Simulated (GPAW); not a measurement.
**Collinear magnetic orders of 1 ML Cr on Cu(111), hcp site, 2 substrate layers with GPAW**

Aim: find out whether 1 ML Cr on Cu(111), hcp site, 2 substrate layers carries moments, and which collinear order costs least.

Calculated with GPAW 26.7.0; PBE; plane waves with GPAW's PAW setups, scalar-relativistic.

## 1. The starting structure

The cell holds 3 atoms: 2 Cu and 1 Cr. Its edges and angles: a = 2.556 Å, b = 2.556 Å, c = 18.177 Å, α = 90.0°, β = 90.0°, γ = 120.0°. pseudomorphic film on the substrate's lattice, hard-sphere layer spacings, unrelaxed, 14 A of vacuum. Vacuum lies along c.

Coordinates:

```
Cu Cr
1.0
     2.55619    0.00000    0.00000
    -1.27810    2.21373    0.00000
     0.00000    0.00000   18.17657
Cu Cr
2 1
Direct
  0.00000 0.00000 0.38511
  0.66667 0.33333 0.49994
  0.00000 0.00000 0.61489
```

## 2. Run 1 (ferro +)

Parallel moments need no larger cell; this start tests for a ferromagnetic state only.

The input, order1.py:

```python
import json
import numpy as np
from ase import Atoms
from ase.parallel import paropen, parprint
from gpaw import GPAW

atoms = Atoms(['Cu', 'Cu', 'Cr'],
    cell=[[2.556191, 0.0, 0.0],
         [-1.278096, 2.213726, 0.0],
         [0.0, 0.0, 18.176575]],
    scaled_positions=[[0.0, 0.0, 0.385111],
         [0.666667, 0.333333, 0.499936],
         [0.0, 0.0, 0.614889]],
    pbc=True,
    magmoms=[0.0, 0.0, 2.5])
atoms.calc = GPAW(mode={'name': 'pw', 'ecut': 550},
    xc='PBE',
    kpts={'size': (12, 12, 1), 'gamma': True},
    occupations={'name': 'fermi-dirac', 'width': 0.1},
    convergence={'density': 1e-05, 'energy': 1e-05},
    maxiter=200,
    symmetry={'tolerance': 1e-4},
    txt='order1.txt')
e = atoms.get_potential_energy(force_consistent=True)
res = {'free_energy': e, 'energy_sigma0': atoms.get_potential_energy(), 'fermi_energy': atoms.calc.get_fermi_level()}
res['moments'] = atoms.get_magnetic_moments().tolist()
res['total'] = atoms.get_magnetic_moment()
parprint('site moments (muB):', np.round(res['moments'], 3))
parprint(f"total moment: {res['total']:.3f} muB")
parprint(f'free energy: {e:.6f} eV')
atoms.calc.write('order1.gpw')
with paropen('results.json', 'w') as f:
    json.dump(res, f)
```

Launch:

```bash
$ OMP_NUM_THREADS=1 mpirun -n 2 gpaw python order1.py > order1.log
```

This order needs a doubled cell of 6 atoms. Its mesh is chosen so that both cells sample the same points.

The input, order2.py:

```python
import json
import numpy as np
from ase import Atoms
from ase.parallel import paropen, parprint
from gpaw import GPAW

atoms = Atoms(['Cu', 'Cu', 'Cu', 'Cu', 'Cr', 'Cr'],
    cell=[[2.556191, 0.0, 0.0],
         [-2.556192, 4.427452, 0.0],
         [0.0, 0.0, 18.176575]],
    scaled_positions=[[0.0, 0.0, 0.385111],
         [0.0, 0.5, 0.385111],
         [0.666667, 0.1666665, 0.499936],
         [0.666667, 0.6666665, 0.499936],
         [0.0, 0.0, 0.614889],
         [0.0, 0.5, 0.614889]],
    pbc=True,
    magmoms=[0.0, 0.0, 0.0, 0.0, 2.5, -2.5])
atoms.calc = GPAW(mode={'name': 'pw', 'ecut': 550},
    xc='PBE',
    kpts={'size': (12, 6, 1), 'gamma': True},
    occupations={'name': 'fermi-dirac', 'width': 0.1},
    convergence={'density': 1e-05, 'energy': 1e-05},
    maxiter=200,
    symmetry={'tolerance': 1e-4},
    txt='order2.txt')
e = atoms.get_potential_energy(force_consistent=True)
res = {'free_energy': e, 'energy_sigma0': atoms.get_potential_energy(), 'fermi_energy': atoms.calc.get_fermi_level()}
res['moments'] = atoms.get_magnetic_moments().tolist()
res['total'] = atoms.get_magnetic_moment()
parprint('site moments (muB):', np.round(res['moments'], 3))
parprint(f"total moment: {res['total']:.3f} muB")
parprint(f'free energy: {e:.6f} eV')
atoms.calc.write('order2.gpw')
with paropen('results.json', 'w') as f:
    json.dump(res, f)
```

The input, nospin.py:

```python
import json
import numpy as np
from ase import Atoms
from ase.parallel import paropen, parprint
from gpaw import GPAW

atoms = Atoms(['Cu', 'Cu', 'Cr'],
    cell=[[2.556191, 0.0, 0.0],
         [-1.278096, 2.213726, 0.0],
         [0.0, 0.0, 18.176575]],
    scaled_positions=[[0.0, 0.0, 0.385111],
         [0.666667, 0.333333, 0.499936],
         [0.0, 0.0, 0.614889]],
    pbc=True)
atoms.calc = GPAW(mode={'name': 'pw', 'ecut': 550},
    xc='PBE',
    kpts={'size': (12, 12, 1), 'gamma': True},
    occupations={'name': 'fermi-dirac', 'width': 0.1},
    convergence={'density': 1e-05, 'energy': 1e-05},
    maxiter=200,
    symmetry={'tolerance': 1e-4},
    txt='nospin.txt')
e = atoms.get_potential_energy(force_consistent=True)
res = {'free_energy': e, 'energy_sigma0': atoms.get_potential_energy(), 'fermi_energy': atoms.calc.get_fermi_level()}
parprint(f'free energy: {e:.6f} eV')
atoms.calc.write('nospin.gpw')
with paropen('results.json', 'w') as f:
    json.dump(res, f)
```

Before running: what should come out for the largest site moment?

Opposed moments of equal size cancel, so the cell has no net moment. Symmetry leaves 3 kinds of site among the 6 atoms, and equivalent atoms carry values of equal size. The lowest state found is antiferromagnetic, reached from the start antiferro q=(0,1/2,0) +-, with moments up to 2.43 μB.

- lowest state found: antiferromagnetic (started as antiferro q=(0,1/2,0) +-)
- largest site moment: 2.43 μB
- next state: non-magnetic, 203 meV a seeded atom higher
- energy gained by spin polarisation: 203 meV a seeded atom

1 start left the typed pattern (a sign turned or a seeded moment died), so such an energy belongs to the state reached, not the one typed. Only 3 starts are shown; other collinear patterns, canted and longer-period orders are not.

Wall times in the study that this comes from, which may hold more runs than are used here (GPAW, PBE, CrCu2, cutoff 550 eV), all on 2 MPI ranks of Arm Neoverse N1, shared host:

| run | atoms | k-mesh | runs | wall time |
| --- | --- | --- | --- | --- |
| whole script | 3 | 12×12×1 | 2 | 28 s to 2.3 min each |
| whole script | 6 | 12×6×1 | 2 | 13 to 22 min each |
| force theorem on a stored density | 6 | 12×6×1 | 1 | 13 s |

Each time is that of one step. Some steps read the files of earlier runs, which need not all be listed here.

[Logs and program files are shortened in this print: banners, set-up blocks, solver, clock and traceback lines can be left out without a mark of their own.]

[Logs are printed without paths, hosts, clocks, repeated set-up lines and the standing remarks that a program may print on its own settings, such as how far it seeks lower states.]

[Hosts, paths, dates, database ids (printed as entryN), source tags and the programs' standing remarks are cut or masked in the printed files.]

[Where a cell is said to come from a database of computed structures, the database is the Materials Project.]
